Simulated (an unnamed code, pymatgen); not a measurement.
## From a powder pattern to the unit cell

The list is the powder pattern of one crystalline phase, taken with Cu Kα (mean) X-rays, λ = 1.54184 Å. Its formula is AgB. Its calculated density is 7.89 g/cm³.

Simulated with pymatgen: kinematic powder X-ray diffraction, neutral independent atoms without anomalous dispersion, Lorentz-polarisation factor of an unpolarised beam without monochromator; isotropic B of 0.63 Å² (Ag) and 1.17 Å² (B). In this Laue class inequivalent planes fall at the same angle; a line is named by one strong member, which may differ between radiations. Listed are lines of intensity 2 or more between 5° and 90°, the first 20.

2θ in degrees (relative intensity): 13.895 (52), 27.999 (36), 34.758 (96), 35.726 (6.8), 39.394 (98), 41.966 (100), 42.553 (32), 51.921 (13), 60.020 (25), 61.676 (30), 63.564 (6.0), 64.442 (6.0), 69.058 (14), 72.781 (9.0), 74.016 (7.6), 74.426 (3.2), 75.685 (11), 77.409 (13), 77.812 (26), 79.188 (12)

Find the lattice, the cell and the symmetry.

A cell with hexagonal axes accounts for every line: 1/d² = 4(h² + hk + k²)/(3a²) + l²/c². Least squares over the listed lines gives 4/(3a²) = 0.147380 and 1/c² = 0.002735 Å⁻².

```
2θ (°)  1/d² obs     hkl  1/d² calc
13.895   0.02462     003    0.02462
27.999   0.09847     006    0.09847
34.758   0.15012     101    0.15011
35.726   0.15832     012    0.15832
39.394   0.19114     104    0.19114
41.966   0.21576     015    0.21576
42.553   0.22155     009    0.22155
51.921   0.32243     018    0.32243
60.020   0.42090  1 0 10    0.42090
61.676   0.44214     110    0.44214
63.564   0.46676     113    0.46676
64.442   0.47834  0 1 11    0.47834
69.058   0.54060     116    0.54061
72.781   0.59225     021    0.59225
74.016   0.60963  1 0 13    0.60963
74.426   0.61543  0 0 15    0.61543
75.685   0.63329     024    0.63328
77.409   0.65791     205    0.65790
77.812   0.66369     119    0.66369
79.188   0.68348  0 1 14    0.68348
```

Cell: a = 3.0078 Å, c = 19.1207 Å; volume 149.8 Å³.

All indices obey -h+k+l=3n, so the lattice is rhombohedrally centred (R). The space group sets no further condition on zones or rows. Absences alone leave R3, R-3, R32, R3m and R-3m; intensities must choose among them.

Z = ρV/(1.6605 M) = 7.89 × 149.8/(1.6605 × 118.68) = 6.00, so Z = 6.

Structure used (AgB, R-3m (no. 166)):

| site | atom | x | y | z |
| --- | --- | --- | --- | --- |
| 6c | Ag | 1/3 | 2/3 | 0.7721 |
| 6c | B | 2/3 | 1/3 | 1.0000 |

A made-up structure: cell and coordinates come from a PBE relaxation of a made-up starting structure.

Wall times of the underlying runs (AgB), all on 4 threads of Intel Xeon Platinum 8375C at 2.90GHz (Ice Lake), shared host:

| program | run | level | atoms | k-mesh | cutoff | wall time |
| --- | --- | --- | --- | --- | --- | --- |
| pymatgen | X-ray powder pattern | – | – | – | – | 1.3 s |
| unnamed code | cell relaxation | PBE | 4 | 12×12×12 | 420 eV | 30 s |

[Logs are printed without paths, hosts, clocks, repeated set-up lines and the standing remarks that a program may print on its own settings, such as how far it seeks lower states.]

[A formula made up here can match a known compound.]
